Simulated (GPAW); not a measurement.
# Polarising 1T-MnCl2 monolayer with a field along the normal

The dipole of the cell at several fields, atoms fixed. What does the strongest field give, and what length does the slope stand for?

How it was computed: GPAW 26.7.0, plane waves (400 eV), PAW setups, PBE, 9×9 mesh, a dipole layer in the vacuum; geometry relaxed without an applied field with GPAW. The cell's area is 11.94 Å², and e/ε0 = 180.95 V Å.

What came out, but for one run:

| field (V/Å) | dipole (e Å) |
| --- | --- |
| −0.2 | −0.0522 |
| −0.1 | −0.0261 |
| −0.05 | −0.0131 |
| 0.05 | 0.0131 |
| 0.1 | 0.0261 |
| 0.2 | 0.0522 |
| 0.3 | ? |

**Question.** What is the dipole at 0.3 V/Å?

**Working.** A line through the 6 points has the slope α = 0.261 e Å per V/Å and the intercept p₀ = 0.0000 e Å (r.m.s. residual 2.8e−05). At 0.3 V/Å it gives p = 0.0000 + 0.261 × 0.3 = 0.0783 e Å; the run gives 0.0783 e Å, so the response stays linear to 0.0 % of the induced part. Dividing by ε0 and the area: α/(ε0 A) = 0.261 × 180.95 / 11.94 = 3.96 Å, against 2.78 Å between the outer nuclei.

Caveats: This is the electronic response alone; ions that move would add to it in polar layers. Spin-polarised runs started from parallel moments; another order may lie lower.

Measured cost of this study's runs, whether or not they are used above (GPAW, PBE, spin-polarised, MnCl2, 3 atoms, k-mesh 9×9), all on 1 thread of Arm Neoverse V1, shared host:

| run | cutoff | runs | wall time |
| --- | --- | --- | --- |
| relaxation | 600 eV | 1 | 18 min |
| whole script | 400 eV | 8 | 59 s to 4.1 min each |
